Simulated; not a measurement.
# Dielectric response of Li2S (110) films, part 4 of 4

How well do thin antifluorite Li2S (110) films screen a perpendicular field?

Plane-wave DFT, PBEsol, built-in PAW (the session's first sound run).

So far. Step 16 (Response with the atoms held, 27 atoms, units 9): The induced dipole is that of a conductor 14.08 Å thick. Step 17 (Field on, atoms free, 27 atoms, units 9, field 0.05 V/Å): The dipole is 0.106 e·Å, and the gap on the mesh 3.343 eV.

### 18. Field on, atoms free, 27 atoms, units 9, field -0.05 V/Å

The opposite sign, again from the field-free geometry; the difference of the two cancels what relaxes without a field.

Input file input.yaml:

```yaml
crystal:
  lattice:
    - [4.04465079, 0.0, 0.0]
    - [0.0, 5.72, 0.0]
    - [0.0, 0.0, 34.1786031535]
  atoms:
    - { symbol: S, position: [0.5, 0.5, 0.2687606713] }
    - { symbol: Li, position: [0.0, 0.7224804794, 0.2706521801] }
    - { symbol: Li, position: [0.0, 0.2775195206, 0.2706521801] }
    - { symbol: S, position: [0.0, 0.0, 0.3241427314] }
    - { symbol: Li, position: [0.5, 0.2513691654, 0.3254788355] }
    - { symbol: Li, position: [0.5, 0.7486308346, 0.3254788355] }
    - { symbol: S, position: [0.5, 0.5, 0.3840615061] }
    - { symbol: Li, position: [0.0, 0.7485399027, 0.3834533016] }
    - { symbol: Li, position: [0.0, 0.2514600973, 0.3834533016] }
    - { symbol: S, position: [0.0, 0.0, 0.4416253858] }
    - { symbol: Li, position: [0.5, 0.24921451, 0.4418664913] }
    - { symbol: Li, position: [0.5, 0.75078549, 0.4418664913] }
    - { symbol: S, position: [0.5, 0.5, 0.4999999998] }
    - { symbol: Li, position: [0.0, 0.7489292051, 0.5000000001] }
    - { symbol: Li, position: [0.0, 0.2510707949, 0.5000000001] }
    - { symbol: S, position: [0.0, 0.0, 0.5583746138] }
    - { symbol: Li, position: [0.5, 0.2492145096, 0.5581335089] }
    - { symbol: Li, position: [0.5, 0.7507854904, 0.5581335089] }
    - { symbol: S, position: [0.5, 0.5, 0.6159384937] }
    - { symbol: Li, position: [0.0, 0.7485399028, 0.6165466988] }
    - { symbol: Li, position: [0.0, 0.2514600972, 0.6165466988] }
    - { symbol: S, position: [0.0, 0.0, 0.6758572683] }
    - { symbol: Li, position: [0.5, 0.2513691648, 0.6745211647] }
    - { symbol: Li, position: [0.5, 0.7486308352, 0.6745211647] }
    - { symbol: S, position: [0.5, 0.5, 0.7312393285] }
    - { symbol: Li, position: [0.0, 0.7224804793, 0.7293478198] }
    - { symbol: Li, position: [0.0, 0.2775195207, 0.7293478198] }
kpoints:
  mp_grid: { grid: [6, 6, 1] }
hamiltonian:
  xc: pbesol
scf:
  occupations: { method: fixed }
  convergence: { dr2_threshold: 1.0e-10 }
efield:
  axis: 3
  dipole_correction: true
  ramp_position: 0.97
  ramp_width: 0.06
  amplitude: -0.05
relax:
  f_tol: 0.0006
  max_steps: 70
output:
  write_potential: true
  write_density: true
  volumetric_format: npy
```

Started as:

```
dft run input.yaml --threads 4 --pin off --max-ram 6144MiB --backend cpu --events-out ev --progress --plain --runs-dir out
```

Numbers of over 12 decimals in the logs are rounded to 6 here.

The log of the run:

```text
[...]
Crystal: 27 atoms, lattice volume = 790.736 Å³
Basis set: ecut = 420 eV, 15537 PW (Γ), exchange–correlation on 60×80×480 points (8 copies of the dense FFT grid, shifted against one another)
Bands: 81, of which v1, the nominal top of the filled ones, is band 54 counted from 1 (53 counted from 0)
Symmetry: 4 space group operations
k-points: 16 of 36
[...]
- { symbol: S, position: [0, 0.0, 0.558438] }
[...]
- { symbol: S, position: [0.5, 0.5, 0.616013] }
[...]
- { symbol: S, position: [0, 0.0, 0.675908] }
    - { symbol: Li, position: [0.5, 0.251397, 0.674521] }
    - { symbol: Li, position: [0.5, 0.748603, 0.674521] }
    - { symbol: S, position: [0.5, 0.5, 0.731357] }
    - { symbol: Li, position: [0, 0.722445, 0.729280] }
    - { symbol: Li, position: [0, 0.277555, 0.729280] }
[key lines of the parts left out:]
SCF converged after 5 iterations
Free energy (F): -11652.996756 eV
Fermi energy:    -1.342958 eV
Dipole field:    D = -0.024192 V/Å  (p = -0.105716 e·Å, saw-weighted, corrected)
```

Elapsed: 97 s, on 4 threads of Arm Neoverse V2, shared host; peak memory 1.8 GiB.

Hardly anything moved in the relaxation; the energy changed by under 0.2 meV an atom.

The relaxation took 4 steps and lowered the energy by 3.9e-4 eV; the largest force on the free atoms ends at 1.1e-4 eV/Å.

The dipole is -0.106 e·Å, and the gap on the mesh 3.343 eV.

### 19. Response with the atoms relaxed, 27 atoms, units 9

This step: plane-wave DFT, PBEsol, built-in PAW; response to a field along the normal, atoms relaxed.

Numbers from this step:

| Item | Value |
| --- | --- |
| equivalent conductor thickness p/(ε₀AE) | 16.54 Å |
| inner field over outer field | 0.1347 |
| local ε in the middle | 7.424 |

Local field over the applied field, running mean. From the potentials at -0.05 and 0.05 V/Å; running mean over 2.022 Å, taken twice. Table of local field over applied field by z:

z (Å), local field over applied field and a bar:
```
      4.5      0.998 ##############################
      5.0      0.994 ##############################
      5.5      0.984 ##############################
      6.0      0.956 #############################
      6.5      0.878 ##########################
      7.0      0.769 #######################
      7.5      0.624 ##################
      8.0      0.459 #############
      8.5      0.308 ########
      9.0      0.177 ###
      9.5      0.096 #
     10.0      0.073 
     10.5      0.089 #
     11.0      0.131 ##
     11.5      0.153 ###
     12.0      0.154 ###
     12.5      0.146 ##
     13.0      0.130 ##
     13.5      0.129 ##
     14.0      0.128 ##
     14.5      0.131 ##
     15.0      0.137 ##
     15.5      0.136 ##
     16.0      0.136 ##
     16.5      0.136 ##
     17.0      0.132 ##
     17.5      0.135 ##
     18.0      0.136 ##
     18.5      0.135 ##
     19.0      0.138 ##
     19.5      0.133 ##
     20.0      0.127 ##
     20.5      0.131 ##
     21.0      0.127 ##
     21.5      0.141 ##
     22.0      0.154 ###
     22.5      0.151 ###
     23.0      0.146 ##
     23.5      0.100 #
     24.0      0.074 
     24.5      0.087 
     25.0      0.135 ##
     25.5      0.265 ######
     26.0      0.400 ###########
     26.5      0.565 ################
     27.0      0.724 #####################
     27.5      0.839 #########################
     28.0      0.936 ############################
     28.5      0.977 #############################
     29.0      0.992 ##############################
     29.5      0.997 ##############################
```

The induced dipole is that of a conductor 16.54 Å thick.

### 20. Electronic ε from the series

This step: plane-wave DFT, PBEsol, built-in PAW; permittivity from the thickness series, atoms held.

Each added layer adds t(1 − 1/ε) to the dipole term, so the slope against thickness gives ε without a choice of where the film ends.

This step gave:

```yaml
slope: 0.7443
intercept_of_the_fit: 2.316 Å
eps_of_the_interior: 3.911
```

The equivalent conductor thickness by distance between the outer atoms:

```
distance between the outer atoms (Å)  equivalent conductor thickness (Å)
                                5.83                                6.66
                                9.83                                9.63
                               15.81                                14.1
```

By hand, from the thinnest and the thickest film: slope = (14.083 − 6.660) / (15.807 − 5.832) = 0.744, so ε = 1/(1 − 0.744) = 3.91.

### 21. Static ε from the series

This step: plane-wave DFT, PBEsol, built-in PAW; permittivity from the thickness series, atoms relaxed.

The same fit for the relaxed films. The nearer its slope lies to 1, the more ε hangs on small errors.

Numbers from this step:

| Quantity | Value |
| --- | --- |
| slope | 0.8674 |
| intercept of the fit | 2.826 Å |
| ε of the interior | 7.540 |

Equivalent conductor thickness against distance between the outer atoms:

```
distance between the outer atoms (Å)  equivalent conductor thickness (Å)
                                5.83                                7.88
                               15.81                                16.5
```

By hand, from the thinnest and the thickest film: slope = (16.537 − 7.885) / (15.807 − 5.832) = 0.867, so ε = 1/(1 − 0.867) = 7.54. One nm of such a film has the capacitance of 3.9/7.54 = 0.52 nm of SiO₂ (its equivalent oxide thickness).

### 22. Varying the input

This step: plane-wave DFT, PBEsol, built-in PAW, but for the change named below.

System of this step: Li2S (110), 4 units. The cell holds 12 atoms: 4 S and 8 Li. Cell: a = 4.045 Å, b = 5.720 Å, c = 24.067 Å, α = 90.0°, β = 90.0°, γ = 90.0°. It derives from Li2S (antifluorite Li2S). Vacuum lies along c.

A run with a changed input: it repeats the earlier run at 0.1 V/Å, 4 units with hamiltonian.xc from pbesol to revpbe and hamiltonian.pseudopotentials to kind: nc.

Input file input.yaml:

```yaml
crystal:
  lattice:
    - [4.04465079, 0.0, 0.0]
    - [0.0, 5.72, 0.0]
    - [0.0, 0.0, 24.0669761826]
  atoms:
    - { symbol: S, position: [0.5, 0.5, 0.3788317292] }
    - { symbol: Li, position: [0.0, 0.722551729, 0.3808962423] }
    - { symbol: Li, position: [0.0, 0.277448271, 0.3808962423] }
    - { symbol: S, position: [0.0, 0.0, 0.4561975081] }
    - { symbol: Li, position: [0.5, 0.2505723677, 0.4591034014] }
    - { symbol: Li, position: [0.5, 0.7494276323, 0.4591034014] }
    - { symbol: S, position: [0.5, 0.5, 0.5438024805] }
    - { symbol: Li, position: [0.0, 0.75057236, 0.5408966016] }
    - { symbol: Li, position: [0.0, 0.24942764, 0.5408966016] }
    - { symbol: S, position: [0.0, 0.0, 0.6211682657] }
    - { symbol: Li, position: [0.5, 0.2225517268, 0.6191037629] }
    - { symbol: Li, position: [0.5, 0.7774482732, 0.6191037629] }
kpoints:
  mp_grid: { grid: [6, 6, 1] }
hamiltonian:
  xc: revpbe
  pseudopotentials: { kind: nc }
scf:
  occupations: { method: fixed }
  convergence: { dr2_threshold: 1.0e-10 }
efield:
  axis: 3
  dipole_correction: true
  ramp_position: 0.97
  ramp_width: 0.06
  amplitude: 0.1
output:
  write_potential: true
  write_density: true
  volumetric_format: npy
```

The log of the run:

```text
[...]
Crystal: 12 atoms, lattice volume = 556.799 Å³
Basis set: ecut = 1034.032677 eV, 42003 PW (Γ)
Bands: 36, of which v1, the nominal top of the filled ones, is band 24 counted from 1 (23 counted from 0)
Symmetry: 4 space group operations
k-points: 16 of 36
[...]
SCF iter   1: F=—  HF=-2795.930799 eV  |F-HF|=—  |Δ(HF+E_count)|=         —  Δρ=2.36e-2  dr2=9.91e0  ethr=3.10e-3  p=0.112 e·Å  D=3.63e-2 V/Å  ΔV_dip=-0.87 eV  dr2_dipole=1.50e-3  V_vac-E_F(+/−)=10.96/9.64 eV  ⟨swp⟩=7.4  Hψ=2572  notcnv=0  defer=160
[...]
SCF iter  14: F=-2792.705393 eV  HF=-2792.705393 eV  |F-HF|=1.82e-12  |Δ(HF+E_count)|=  2.86e-11  Δρ=2.33e-8  dr2=1.82e-12  ethr=1.00e-12  p=0.084 e·Å  D=2.74e-2 V/Å  ΔV_dip=-0.66 eV  dr2_dipole=1.76e-14  V_vac-E_F(+/−)=6.03/4.50 eV  ⟨swp⟩=3.6  Hψ=1201  notcnv=0
SCF 1 converged in 14 iterations: F = -2792.705393 eV  dr2 = 1.82e-12
[...]
SCF converged after 14 iterations
[...]
Free energy (F): -2792.705393 eV
[...]
Internal energy: -2792.705393 eV  (E = F + TS)
E sigma→0 (E₀):  -2792.705393 eV
Fermi energy:    -2.736017 eV
Dipole field:    D = 0.027391 V/Å  (p = 0.084283 e·Å, saw-weighted, corrected)
Work function:   not extracted (applied field tilts the vacuum); planar V_es + V_field profile in the machine report
[...]
--- Band table (eV; the first three rows and the last of 16) ---
  k-point 0: bands = [... 20 lower, -3.0736, -2.9334, -2.7470, -2.7360, 0.9356, 1.2228, 1.5619, 2.2131, ... 8 higher]
  k-point 1: bands = [... 20 lower, -2.9767, -2.8986, -2.8322, -2.8295, 1.0974, 1.3305, 1.7041, 2.3488, ... 8 higher]
  k-point 2: bands = [... 20 lower, -3.1428, -3.0262, -2.9311, -2.8307, 1.3877, 1.6230, 2.0835, 2.6327, ... 8 higher]
  k-point 15: bands = [... 20 lower, -3.2595, -3.1729, -2.9597, -2.8256, 2.6653, 2.7840, 2.8740, 2.9058, ... 8 higher]
```

Run time: 46 s. Hardware: 4 threads; peak memory 2.6 GiB.

Numbers from this step:

```
gap on the k-mesh       : 3.672 eV
dipole along the normal : 0.08428 e·Å
```

```
                     quantity  this run  earlier run  difference
dipole along the normal (e·Å)   0.08428      0.08515     -8.7e-4
       gap on the k-mesh (eV)     3.672        3.563        0.11
```

What moves beyond 0.01 in its unit (for the dipole 0.5 % and 5e-5 e·Å): gap on the k-mesh (+0.109 eV) and dipole along the normal (-0.000865 e·Å).

### 23. The same run with other settings: scf.algorithm = "direct_min" and accuracy = "medium"

This step: plane-wave DFT, PBEsol, built-in PAW.

Another changed input: it repeats the earlier run at 0.1 V/Å, 4 units with scf.algorithm to direct_min and accuracy to medium.

input.yaml: that of step 22 with these lines changed.

```diff
@@ -21,4 +21,3 @@
 hamiltonian:
-  xc: revpbe
-  pseudopotentials: { kind: nc }
+  xc: pbesol
 scf:
@@ -26,2 +25,3 @@
   convergence: { dr2_threshold: 1.0e-10 }
+  algorithm: direct_min
 efield:
@@ -36 +36,2 @@
   volumetric_format: npy
+accuracy: medium
```

The log of the run:

```text
[...]
davidson cushion auto → on  (no smearing: the cushion is to keep the highest requested band from converging to the state above it; pin scf.eigensolver.cushion to override)
Crystal: 12 atoms, lattice volume = 556.799 Å³
Basis set: ecut = 420 eV, 10927 PW (Γ)
Bands: 36, of which v1, the nominal top of the filled ones, is band 24 counted from 1 (23 counted from 0)
Symmetry: 4 space group operations
k-points: 16 of 36
[...]
SCF iter  11: F=-5178.225058 eV  HF=-5178.225058 eV  |F-HF|=1.00e-11  |Δ(HF+E_count)|=  8.19e-11  Δρ=2.83e-8  dr2=1.48e-11  ethr=1.12e-12 (applied; sched 1.00e-12)  p=0.085 e·Å  D=2.77e-2 V/Å  ΔV_dip=-0.67 eV  dr2_dipole=1.25e-13  V_vac-E_F(+/−)=6.13/4.61 eV  ⟨swp⟩=5.1  Hψ=1631  notcnv=0
SCF 1 converged in 11 iterations: F = -5178.225058 eV  dr2 = 1.48e-11
[...]
SCF converged after 11 iterations
[...]
Free energy (F): -5178.225058 eV
[...]
Internal energy: -5178.225058 eV  (E = F + TS)
E sigma→0 (E₀):  -5178.225058 eV
Fermi energy:    -2.820627 eV
Dipole field:    D = 0.027672 V/Å  (p = 0.085148 e·Å, saw-weighted, corrected)
Work function:   not extracted (applied field tilts the vacuum); planar V_es + V_field profile in the machine report
[...]
--- Band table (eV; the first three rows and the last of 16) ---
  k-point 0: bands = [... 20 lower, -3.1904, -3.0277, -2.8371, -2.8206, 0.7420, 0.9259, 1.4374, 2.1968, ... 8 higher]
  k-point 1: bands = [... 20 lower, -3.0714, -2.9971, -2.9274, -2.9227, 0.9127, 1.0591, 1.5643, 2.2978, ... 8 higher]
  k-point 2: bands = [... 20 lower, -3.2408, -3.1293, -3.0374, -2.9251, 1.1995, 1.4029, 1.9243, 2.3977, ... 8 higher]
  k-point 15: bands = [... 20 lower, -3.3679, -3.2864, -3.0627, -2.9331, 2.4534, 2.5221, 2.6289, 2.6592, ... 8 higher]
```

Elapsed: 38 s, on 4 threads; peak memory 1.1 GiB.

This step gave:

```
gap on the k-mesh       : 3.563 eV
dipole along the normal : 0.08515 e·Å
```

```
                     quantity  this run  earlier run  difference
dipole along the normal (e·Å)   0.08515      0.08515     -6.7e-7
       gap on the k-mesh (eV)     3.563        3.563     -3.5e-7
```

Nothing in the table moves by 0.01 in its unit (for the dipole 0.5 % and 5e-5 e·Å). The run took 11 SCF cycles against 12.

### 24. Summary of results

| Property | Result |
| --- | --- |
| electronic ε from the thickness series | 3.91 |
| static ε from the thickness series | 7.54 |
| local electronic ε, middle of 9 units | 3.93 |

**Reading.** The films give an electronic ε of 3.91 and a static ε of 7.54. The slope of the series and the field inside the thickest film give 3.91 and 3.93, in agreement. Ions raise ε from 3.91 to 7.54. The static value rests on two thicknesses alone. The in-plane lattice constants are held at typed bulk values. Semilocal functionals tend to overestimate the electronic ε a little.

[Logs are printed without paths, hosts, clocks, repeated set-up lines and the standing remarks that a program may print on its own settings, such as how far it seeks lower states.]

[Hosts, paths, dates, database ids (printed as entryN), source tags and the programs' standing remarks are cut or masked in the printed files.]

[Maps of the electrostatic potential energy from the program leave out the sawtooth potential of an applied field or a dipole correction, so their vacuum need not be flat; planar profiles and work functions include it.]
